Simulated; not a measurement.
**Si2WN4 (MoSi2N4 type monolayer): the gap up the ladder of methods**

Wanted: a ladder of band gaps for Si2WN4 (MoSi2N4 type monolayer), cheapest first.

Main program and level: unnamed code; density functionals, hybrids and G0W0, plane waves, PAW.

## 1. The starting structure

The cell holds 7 atoms: 1 W, 4 N and 2 Si. Cell: a = 2.883 Å, b = 2.883 Å, c = 37.100 Å, α = 90.0°, β = 90.0°, γ = 120.0°. It derives from N4Si2W1. Vacuum lies along c.

The structure was relaxed with PBEsol-D3(BJ). At the settings of the band run the largest force is still 0.08 eV/Å. The runs that relaxed it are not among those shown. Spin-orbit coupling is left out unless a step names it. The Coulomb interaction is cut off across the vacuum.

## 2. PBEsol on the 9×9×1 mesh

The cheap functional maps the bands first; the places of the edges decide which points the dearer methods must see.

This step: DFT, PBEsol, plane waves, PAW; PAW set soft_1.

File input.yaml:

```yaml
crystal:
  lattice:
    - [2.8833109625, 0.0, 0.0]
    - [-1.4416554812, 2.4970205405, 0.0]
    - [0.0, 0.0, 37.1]
  atoms:
    - { symbol: W, position: [0.0, 0.0, 0.5] }
    - { symbol: "N", position: [0.3333333333, 0.6666666667, 0.5334937754] }
    - { symbol: "N", position: [0.3333333333, 0.6666666667, 0.4665062246] }
    - { symbol: Si, position: [0.3333333333, 0.6666666667, 0.5802640851] }
    - { symbol: Si, position: [0.3333333333, 0.6666666667, 0.4197359149] }
    - { symbol: "N", position: [0.6666666667, 0.3333333333, 0.5939483431] }
    - { symbol: "N", position: [0.6666666667, 0.3333333333, 0.4060516569] }
  periodic: [true, true, false]
kpoints:
  mp_grid: { grid: [9, 9, 1] }
  band_path:
    path:
      - [0, 0, 0]
      - [0.5, 0, 0]
      - [0.3333333333333, 0.3333333333333, 0]
      - [0, 0, 0]
    npoints: 10
hamiltonian:
  xc: pbesol
  pseudopotentials: { kind: paw, paw: { folder: soft_1 }, xc_functional: pbe }
scf:
  occupations: { method: fermi_dirac, width: 0.02 }
  n_extra_bands: 6
output:
  eigenvalues: true
  forces: true
  stress: true
  write_density: true
  write_potential: true
  elf: true
  volumetric_format: npy
```

Command:

```console
$ dft run input.yaml --threads 2 --pin off --max-ram 92160MiB --backend cuda --events-out ev --progress --plain --runs-dir out --devices 1 --max-vram 13GiB
```

Numbers of over 12 decimals in the logs are rounded to 6 here.

Output:

```text
scf.n_extra_bands = 6 over 21 filled bands (N_el = 42.0): the run solves 27 bands
GPUs: using 1 of 1 available (devices: 1).
Engine: dft, x86_64-unknown-linux-gnu
Pseudopotentials: kind: paw
Pseudopotential: W, paw, valence charge 14, recommended cutoff 420 eV (normal), soft_1/W.paw
Pseudopotential: N, paw, valence charge 5, recommended cutoff 420 eV (normal), soft_1/N.paw
Pseudopotential: Si, paw, valence charge 4, recommended cutoff 420 eV (normal), soft_1/Si.paw
Functional definition: PBEsol
  exchange = pbesol_x
  correlation = pbesol_c
device memory: the entry about to start is reckoned to put 2.0 GiB on a device that reports 38.7 GiB free (of which the cap on the GPU budget leaves the run 13.0 GiB)
GPU FFT provider: cuFFT
GPU libraries: cuBLAS 13.8.2, cuFFT 12.4.0, cuSOLVER 12.3.4
Crystal: 7 atoms, lattice volume = 267.108 Å³
Basis set: ecut = 420 eV, 5223 PW (Γ), exchange–correlation on 40×40×500 points (8 copies of the dense FFT grid, shifted against one another)
Bands: 27, of which v1, the nominal top of the filled ones, is band 21 counted from 1 (20 counted from 0)
Symmetry: 12 space group operations
Space group: P-6m2 (ITA 187), of the structure as read, at distance tolerance 6.4e-5 Å
k-points: 12 of 81 (time reversal used)
Non-local potential: W, projectors of the file, l = 0: 3, l = 1: 2, l = 2: 2, l = 3: 1
Non-local potential: N, projectors of the file, l = 0: 2, l = 1: 2, l = 2: 1
Non-local potential: Si, projectors of the file, l = 0: 2, l = 1: 2, l = 2: 1
PAW form: soft (Blöchl's): semilocal exchange-correlation on the pseudo side does not see the compensation charge
PAW frozen core: W, regenerated for the run's functional, and the local potential with it (the file was generated under x = pbe(κ = 0.804, μ = 0.219515), c = pbe(β = 0.066725))
PAW frozen core: N, regenerated for the run's functional, and the local potential with it (the file was generated under x = pbe(κ = 0.804, μ = 0.219515), c = pbe(β = 0.066725))
PAW frozen core: Si, regenerated for the run's functional, and the local potential with it (the file was generated under x = pbe(κ = 0.804, μ = 0.219515), c = pbe(β = 0.066725))
PAW one-centre angular grid: W, 590 points (default); XC on 64 Gauss nodes
PAW one-centre angular grid: N, 110 points (default); XC on 64 Gauss nodes
PAW one-centre angular grid: Si, 110 points (default); XC on 64 Gauss nodes
Initial density: superposition of atomic densities (neutral atoms: chi_scale 0, normalization atom)
Initial wavefunctions: pseudopotential atomic-orbital guess
GPU buffer pool allocated for 100000 grid points (all kernels)
GPU transforms: local potential and band sums: pruned to the plane-wave sphere, on 20×20×250
Functional: x = pbesol(κ = 0.804, μ = 0.123457), c = pbesol(β = 0.046)
SCF iter   1: F=—  HF=-13029.084646 eV  |F-HF|=—  |Δ(HF+E_count)|=         —  Δρ=9.04e-2  dr2=2.38e1  ethr=3.10e-3  ⟨swp⟩=15.5  Hψ=3098  notcnv=0
preconditioner: auto → Resta (q_TF=auto, 2.004 Å⁻¹)  ε∞=2.0  [insulator: Δε(μ)=2.424 eV  Ē_g=13.442 eV  σ=0.020 eV  W_gap=1.00  n_scr=22 (ndim 8)  ℏωp=13.2 eV  f_vac=0.710  D(μ)=0.00/eV (n_scr^D=0)  ε∞_Penn≈2.0  vacuum switching on, ρ_ref=1.3e-2 e/Å³]
SCF iter   2: F=—  HF=-13023.004181 eV  |F-HF|=—  |Δ(HF+E_count)|=    6.08e0  Δρ=4.05e-2  dr2=4.87e0  ethr=3.10e-3  ⟨swp⟩=5.8  Hψ=1345  notcnv=0  defer=24
SCF iter   3: F=—  HF=-13022.185078 eV  |F-HF|=—  |Δ(HF+E_count)|=   8.19e-1  Δρ=1.64e-2  dr2=5.84e-1  ethr=3.10e-3  ⟨swp⟩=5.5  Hψ=929  notcnv=0  defer=12
SCF iter   4: F=—  HF=-13022.079223 eV  |F-HF|=—  |Δ(HF+E_count)|=   1.06e-1  Δρ=7.36e-3  dr2=8.09e-2  ethr=1.39e-3  ⟨swp⟩=3.2  Hψ=602  notcnv=0  defer=12
SCF iter   5: F=—  HF=-13022.074637 eV  |F-HF|=—  |Δ(HF+E_count)|=   4.59e-3  Δρ=1.18e-3  dr2=7.87e-3  ethr=1.93e-4  ⟨swp⟩=4.2  Hψ=747  notcnv=0  defer=12
SCF iter   6: F=—  HF=-13022.073716 eV  |F-HF|=—  |Δ(HF+E_count)|=   9.21e-4  Δρ=2.72e-4  dr2=3.03e-4  ethr=1.87e-5  ⟨swp⟩=4.8  Hψ=849  notcnv=0  defer=12
SCF iter   7: F=—  HF=-13022.073596 eV  |F-HF|=—  |Δ(HF+E_count)|=   1.19e-4  Δρ=8.62e-5  dr2=2.99e-5  ethr=7.20e-7  ⟨swp⟩=3.4  Hψ=746  notcnv=0  defer=12
SCF iter   8: F=—  HF=-13022.073619 eV  |F-HF|=—  |Δ(HF+E_count)|=   2.27e-5  Δρ=7.32e-5  dr2=1.63e-5  ethr=7.13e-8  ⟨swp⟩=3.5  Hψ=768  notcnv=0  defer=12
SCF iter   9: F=—  HF=-13022.073616 eV  |F-HF|=—  |Δ(HF+E_count)|=   2.97e-6  Δρ=1.64e-5  dr2=1.04e-6  ethr=3.89e-8  ⟨swp⟩=3.0  Hψ=613  notcnv=0  defer=12
SCF iter  10: F=-13022.073616 eV  HF=-13022.073616 eV  |F-HF|=1.00e-8  |Δ(HF+E_count)|=   6.73e-8  Δρ=3.43e-6  dr2=2.71e-8  ethr=2.38e-10  ⟨swp⟩=30.2  Hψ=5075  notcnv=0
SCF 1 converged in 10 iterations: F = -13022.073616 eV  dr2 = 2.71e-8
[...]
device memory: the entry about to start is reckoned to put 2.3 GiB on a device that reports 38.5 GiB free (of which the cap on the GPU budget leaves the run 13.0 GiB)
NSCF: frozen V_eff on 31 k-points, pencils in batches of 32, up to order 120
WARN: The output density's exchange-correlation potential varies sharply where the density is thin. Do not read a vacuum level from v_tot or v_xc, or from such a field of the output density. On a cell that repeats whose density bears no net charge and no dipole along the vacuum's axis use v_es (v_loc + v_h of the components); under efield.dipole_correction with no amplitude use v_es + v_field, which holds any externa [...]
SCF converged after 10 iterations
Free energy (F): -13022.073616 eV
Harris-Foulkes:  -13022.073616 eV  (|F-HF|=1.00e-8)
Internal energy: -13022.073616 eV  (E = F + TS)
E sigma→0 (E₀):  -13022.073616 eV
Fermi energy:    -4.140623 eV
--- Per-component energies (eV) ---
  E_band       = -865.017187
  E_kinetic    = 1038.000190
  E_local      = -149350.300662  (includes V_loc(G=0)·N_el)
  E_nonlocal   = 160.198578
  E_hartree    = 74085.442894
  E_xc         = -618.724067
  E_vxc        = -633.726454  (∫ρ·V_xc dr)
  E_paw        = -9940.938781  (= ΣΔE_a)
  E_vpaw       = -250.081451  (= ΣTr[D̂ρ^β])
  E_aug_tail   = 0.003617  (compensation charges beyond the density's cutoff)
  E_ewald      = 71603.847242
  E_core_change = 0.397374  (= ΣΔE_core)
  E_smearing   = -0.000000  (= −TS)
  E_closure    = -0.000000  (closes the sum)
  Σ components = -13022.073616   (vs F -13022.073616, Δ=0.00e0)
--- Forces (eV/Å), atoms counted from 1 ---
  atom   1  W      0.00000000     0.00000000     0.00000000
  atom   2  N      0.00000000    -0.00000000     0.01980550
  atom   3  N      0.00000000    -0.00000000    -0.01980550
  atom   4  Si     0.00000000    -0.00000000     0.08381616
  atom   5  Si     0.00000000    -0.00000000    -0.08381616
  atom   6  N      0.00000000     0.00000000     0.03720853
  atom   7  N     -0.00000000     0.00000000    -0.03720853
  max |Σ_I F_I| component: 4.39e-16 eV/Å
--- 2D stress c σ (N/m, compression-positive) ---
        3.303405      -0.000000       0.000000
       -0.000000       3.303405       0.000000
        0.000000       0.000000       0.000000
  P = ½ c Tr σ = 3.3034 N/m
--- Band table (eV; the first three rows and the last of 12) ---
  k-point 0: bands = [... 17 lower, -8.0480, -8.0480, -7.8795, -5.1797, -2.2184, -2.2184, -1.5496 (-1.5496°), -1.5496 (-1.5496°), ... 2 higher]
  k-point 1: bands = [... 17 lower, -8.3331, -8.2931, -7.6906, -5.4739, -2.4255, -2.2156, -1.7120, -1.1843 (-1.1843°), ... 2 higher]
  k-point 2: bands = [... 17 lower, -8.8167, -8.6903, -7.7975, -6.2933, -2.2521, -2.1170, -1.5269, -0.4052, ... 2 higher]
  k-point 11: bands = [... 17 lower, -8.7035, -8.0503, -7.7521, -5.5258, -3.0877, -0.3877, -0.2161, 0.0349, ... 2 higher]
  ° read free of the cell's end (the report's vacuum.weakly_bound_levels)
```

Run time: 9.7 s. Hardware: 1 × NVIDIA H100 80GB HBM3 (shared by 6 runs) with 2 threads of AMD EPYC 7R13 (Zen 3), shared host; peak memory 0.99 GiB; 8.4 s of CPU time.

Reading the cycles: dr2 is the Hartree energy of the density residual (eV), the measure of convergence; HF is the Harris–Foulkes estimate of the energy, which meets the free energy F at convergence.

Numbers from this step:

```
filled bands                    : 21
gap                             : 2.092 eV
valence top at                  : Γ
conduction bottom at            : K
least direct gap                : 2.438 eV
cell height                     : 37.1 Å
thickness between outer atoms   : 6.971 Å
ionisation potential (top face) : 5.180 eV
electron affinity (top face)    : 3.088 eV
```

The gap is indirect, with the least direct gap 0.35 eV higher.

## 3. PBEsol+SOC on the 9×9×1 mesh

The many-body steps leave out spin-orbit coupling, so its effect is taken from a two-component run, with twice the bands.

This step: DFT, PBEsol with spin-orbit coupling, plane waves, PAW; PAW set soft_1.

input.yaml, as its differences from that of step 2:

```diff
@@ -17,14 +17,13 @@
   band_path:
-    path:
-      - [0, 0, 0]
-      - [0.5, 0, 0]
-      - [0.3333333333333, 0.3333333333333, 0]
-      - [0, 0, 0]
-    npoints: 10
+    path: [[0.0, 0.0, 0.0], [0.5, 0.0, 0.0], [0.3333333333, 0.3333333333, 0.0]]
+    npoints: 1
 hamiltonian:
   xc: pbesol
-  pseudopotentials: { kind: paw, paw: { folder: soft_1 }, xc_functional: pbe }
+  pseudopotentials: { kind: paw_fr, paw: { folder: soft_1 }, xc_functional: pbe }
 scf:
-  occupations: { method: fermi_dirac, width: 0.02 }
-  n_extra_bands: 6
+  occupations: { method: fixed }
+  n_extra_bands: 12
+magnetization:
+  noncollinear: true
+  spin_orbit: true
 output:
@@ -33,5 +32 @@
   stress: true
-  write_density: true
-  write_potential: true
-  elf: true
-  volumetric_format: npy
```

Output:

```text
[...]
GPUs: using 1 of 1 available (devices: 1).
[...]
non-collinear run that drives no moment, with spin-orbit: no starting moment large enough to seed its density (crystal.atoms[].spin), no starting occupations that ask for one, no magnetisation constraint and no magnetic field, so the semilocal B_xc is pinned to zero
[...]
GPU FFT provider: cuFFT
GPU libraries: cuBLAS 13.8.2, cuFFT 12.4.0, cuSOLVER 12.3.4
Crystal: 7 atoms, lattice volume = 267.108 Å³
Basis set: ecut = 420 eV, 5223 PW (Γ), exchange–correlation on 40×40×500 points (8 copies of the dense FFT grid, shifted against one another)
Bands: 54, of which v1, the nominal top of the filled ones, is band 42 counted from 1 (41 counted from 0)
Symmetry: 12 space group operations + 12 with time reversal
[...]
k-points: 12 of 81 (time reversal used)
[...]
atom   5  Si     0.00000000    -0.00000000    -0.08066653
  atom   6  N      0.00000000     0.00000000     0.03777098
  atom   7  N      0.00000000     0.00000000    -0.03777098
  max |Σ_I F_I| component: 4.19e-16 eV/Å
--- 2D stress c σ (N/m, compression-positive) ---
        3.204059      -0.000000       0.000000
       -0.000000       3.204059       0.000000
        0.000000       0.000000       0.000000
  P = ½ c Tr σ = 3.2041 N/m
--- Band table (eV; the first three rows and the last of 12) ---
  k-point 0: bands = [... 38 lower, -7.8828, -7.8828, -5.1791, -5.1791, -2.4017, -2.4017, -2.0557, -2.0557, ... 8 higher]
  k-point 1: bands = [... 38 lower, -7.6943, -7.6943, -5.4702, -5.4702, -2.5229, -2.5229, -2.1461, -2.1461, ... 8 higher]
  k-point 2: bands = [... 38 lower, -7.7964, -7.7964, -6.2819, -6.2819, -2.3691, -2.3691, -2.0385, -2.0385, ... 8 higher]
  k-point 11: bands = [... 38 lower, -7.7878, -7.6918, -5.7176, -5.3198, -3.1014, -3.0934, -0.7003, -0.2389, ... 8 higher]
  ° read free of the cell's end (the report's vacuum.weakly_bound_levels)
[key lines of the parts left out:]
SCF converged after 10 iterations
Magnetization: |M| = 0.0000 μB,  M = (+0.0000, +0.0000, +0.0000) μB
Free energy (F): -13046.204616 eV
Fermi energy:    -5.179129 eV
```

It took 10 s on 1 × NVIDIA H100 80GB HBM3 (shared by 6 runs) with 2 threads; peak memory 1 GiB; 11 s of CPU time.

This step gave:

```yaml
gap: 2.078 eV
valence_top_at: Γ
conduction_bottom_at: K
least_direct_gap: 2.218 eV
cell_height: 37.1 Å
thickness_between_outer_atoms: 6.971 Å
ionisation_potential_top_face: 5.179 eV
electron_affinity_top_face: 3.101 eV
```

The gap stands −0.01 eV against PBEsol.

## 4. HSE06 on the 9×9×1 mesh

The screened hybrid is the usual rung above semilocal functionals: a quarter of exact exchange, cut off beyond a few ångström.

This step: DFT, HSE06, plane waves, PAW; PAW set soft_1.

input.yaml, as its differences from that of step 3:

```diff
@@ -20,13 +20,8 @@
 hamiltonian:
-  xc: pbesol
-  pseudopotentials: { kind: paw_fr, paw: { folder: soft_1 }, xc_functional: pbe }
+  xc: hse06
+  pseudopotentials: { kind: paw, paw: { folder: soft_1 } }
 scf:
   occupations: { method: fixed }
-  n_extra_bands: 12
-magnetization:
-  noncollinear: true
-  spin_orbit: true
+  n_extra_bands: 6
 output:
   eigenvalues: true
-  forces: true
-  stress: true
```

Output:

```text
[...]
GPUs: using 1 of 1 available (devices: 1).
[...]
davidson cushion auto → on  (no smearing: the cushion is to keep the highest requested band from converging to the state above it; pin scf.eigensolver.cushion to override)
[...]
GPU FFT provider: cuFFT
GPU libraries: cuBLAS 13.8.2, cuFFT 12.4.0, cuSOLVER 12.3.4
Crystal: 7 atoms, lattice volume = 267.108 Å³
Basis set: ecut = 420 eV, 5223 PW (Γ)
[...]
k-point 0: bands = [... 17 lower, -8.8461, -8.8461, -8.7709, -5.5956, -1.8000, -1.8000, -0.9446, -0.9446, ... 2 higher]
  k-point 1: bands = [... 17 lower, -9.1925, -9.1140, -8.5689, -5.9399, -1.9973, -1.8002, -1.1216, -0.5504, ... 2 higher]
  k-point 2: bands = [... 17 lower, -9.7025, -9.5952, -8.6948, -6.8283, -1.8279, -1.6948, -0.9032, 0.2950, ... 2 higher]
  k-point 11: bands = [... 17 lower, -9.6220, -9.0297, -8.6810, -5.9399, -2.9113, 0.2439, 0.5341, 0.8109, ... 2 higher]
  the weakly bound empty levels are not read free of the cell's end (exact_exchange)
[key lines of the parts left out:]
Free energy (F): -13201.826519 eV
Fermi energy:    -5.595563 eV
```

Run time: 28 s. Hardware: 1 × NVIDIA H100 80GB HBM3 (shared by 6 runs) with 2 threads; peak memory 1.8 GiB; 37 s of CPU time.

This step gave:

```
gap                             : 2.684 eV
valence top at                  : Γ
conduction bottom at            : K
least direct gap                : 3.029 eV
ionisation potential (top face) : 5.596 eV
electron affinity (top face)    : 2.911 eV
```

The gap stands +0.59 eV against PBEsol.

## 5. G0W0@PBEsol, 9×9×1 mesh, 317 empty bands, screening to 65 eV, PAW set soft_1 files

Now the one-shot GW correction: screening in the RPA, then the self-energy of the levels asked for. This step takes PAW set soft_1 files.

This step: G0W0 on PBEsol, plane waves, PAW; PAW set soft_1.

input.yaml, as its differences from that of step 4:

```diff
@@ -16,12 +16,13 @@
   mp_grid: { grid: [9, 9, 1] }
-  band_path:
-    path: [[0.0, 0.0, 0.0], [0.5, 0.0, 0.0], [0.3333333333, 0.3333333333, 0.0]]
-    npoints: 1
 hamiltonian:
-  xc: hse06
-  pseudopotentials: { kind: paw, paw: { folder: soft_1 } }
+  xc: pbesol
+  pseudopotentials: { kind: paw, paw: { folder: soft_1 }, xc_functional: pbe }
 scf:
   occupations: { method: fixed }
-  n_extra_bands: 6
-output:
-  eigenvalues: true
+  convergence: { dr2_threshold: 1.0e-10 }
+gw:
+  n_empty_bands: 317
+  ecut_chi: 65.0
+  qp_bands: [v2, c2]
+  qp_kpoints: band_edges
+  screening: { model: contour_deformation }
```

Output:

```text
GPUs: using 1 of 1 available (devices: 1).
[...]
GPU FFT provider: cuFFT
GPU libraries: cuBLAS 13.8.2, cuFFT 12.4.0, cuSOLVER 12.3.4
Crystal: 7 atoms, lattice volume = 267.108 Å³
Basis set: ecut = 420 eV, 5223 PW (Γ)
Bands: 28, of which v1, the nominal top of the filled ones, is band 21 counted from 1 (20 counted from 0)
Symmetry: 12 space group operations
[...]
k-points: 12 of 81 (time reversal used)
[...]
1    23     -2.2155   -15.3141    -3.6987   -20.1474  0.7744    -1.0574    -1.0809  root
[...]
11    20     -7.7519   -21.1707     3.3946   -17.1715  0.7671    -8.3628    -8.3564  root
    11    21     -5.5257   -20.7381     1.1406   -19.6758  0.7809    -5.4474    -5.4473  root
    11    22     -3.0876   -16.7196    -3.1867   -20.9078  0.7826    -2.0717    -2.0861  root
    11    23     -0.3876   -15.0700    -4.8578   -21.0307  0.7589     0.7516     0.7152  root
[key lines of the parts left out:]
SCF converged after 13 iterations
Free energy (F): -13022.073600 eV
Fermi energy:    -5.179581 eV
```

Wall time 53 s (1 × NVIDIA H100 80GB HBM3 (shared by 6 runs) with 2 threads); peak memory 1.7 GiB; 82 s of CPU time.

This step gave:

| Item | Value |
| --- | --- |
| bands summed | 338 |
| plane waves in the screening matrix | 283 |
| G0W0 gap on the mesh | 3.048 eV |
| k of the valence top | 0, 0, 0 |
| k of the conduction bottom | 0.3333, 0.3333, 0 |
| starting gap on the mesh | 2.092 eV |
| least direct G0W0 gap on the computed points | 3.361 eV |

The gap on the mesh goes from 2.09 eV to 3.05 eV, a correction of +0.96 eV. Between the two edge states, bare exchange in place of the xc potential would open the gap by 5.22 eV, and correlation takes back 4.27 eV.

## 6. All levels together

Times are wall times on 1 × NVIDIA H100 80GB HBM3 (shared by 6 runs) with 2 threads of AMD EPYC 7R13 (Zen 3), shared host, good to a factor of about two. G0W0 rows are gaps on the mesh, lowered by the amount that the mesh misses the start's edges, a rough step that assumes the same correction there, and left as they are where G0W0 moved an edge. Each GW time includes its own self-consistent start, and the row with a band path holds that path's cost.

```
      level   mesh  empty bands, cutoff  gap (eV)  least direct gap (eV)   time
     PBEsol  9×9×1                    -      2.09                   2.44  9.7 s
 PBEsol+SOC  9×9×1                    -      2.08                   2.22   10 s
      HSE06  9×9×1                    -      2.68                   3.03   28 s
G0W0@PBEsol  9×9×1           317, 65 eV      3.05                      -   53 s
```

## 7. What came out

```yaml
pbesol: 2.09 eV
pbesol_soc: 2.08 eV
hse06: 2.68 eV
g0w0_pbesol: 3.05 eV (338 bands)
how_g0w0_is_read: gap on the mesh, lowered by the amount that the mesh misses the start's edges, a rough step that assumes the same correction there
known_limits: not at the basis limit; coarse mesh for a sheet; no spin-orbit coupling
```

No functional comes within 0.25 eV of G0W0@PBEsol. Of the functionals, HSE06 lies nearest G0W0@PBEsol (−0.36 eV). Spin-orbit coupling changes the PBEsol gap by −0.01 eV; only rows marked SOC hold it. Bands and cutoff are finite, so the gap is not at the basis limit. The miss can reach some tenths of an eV and take either sign; the mesh is an error of its own. The mesh in the plane is coarse for a sheet; gap and any exciton binding can still move on denser ones.

[Paths, hosts, dates, memory and timing lines, banners, echoed tables and standing remarks are left out of the program output.]

[Logs are printed without paths, hosts, clocks, repeated set-up lines and the standing remarks that a program may print on its own settings, such as how far it seeks lower states.]

[Runs of the session that timed out or met a known fault of the program may be left out.]

[Cells called generated may have been cut or substituted from an entry of the Crystallography Open Database or the Materials Project.]

[Hosts, paths, dates, database ids (printed as entryN), source tags and the programs' standing remarks are cut or masked in the printed files.]
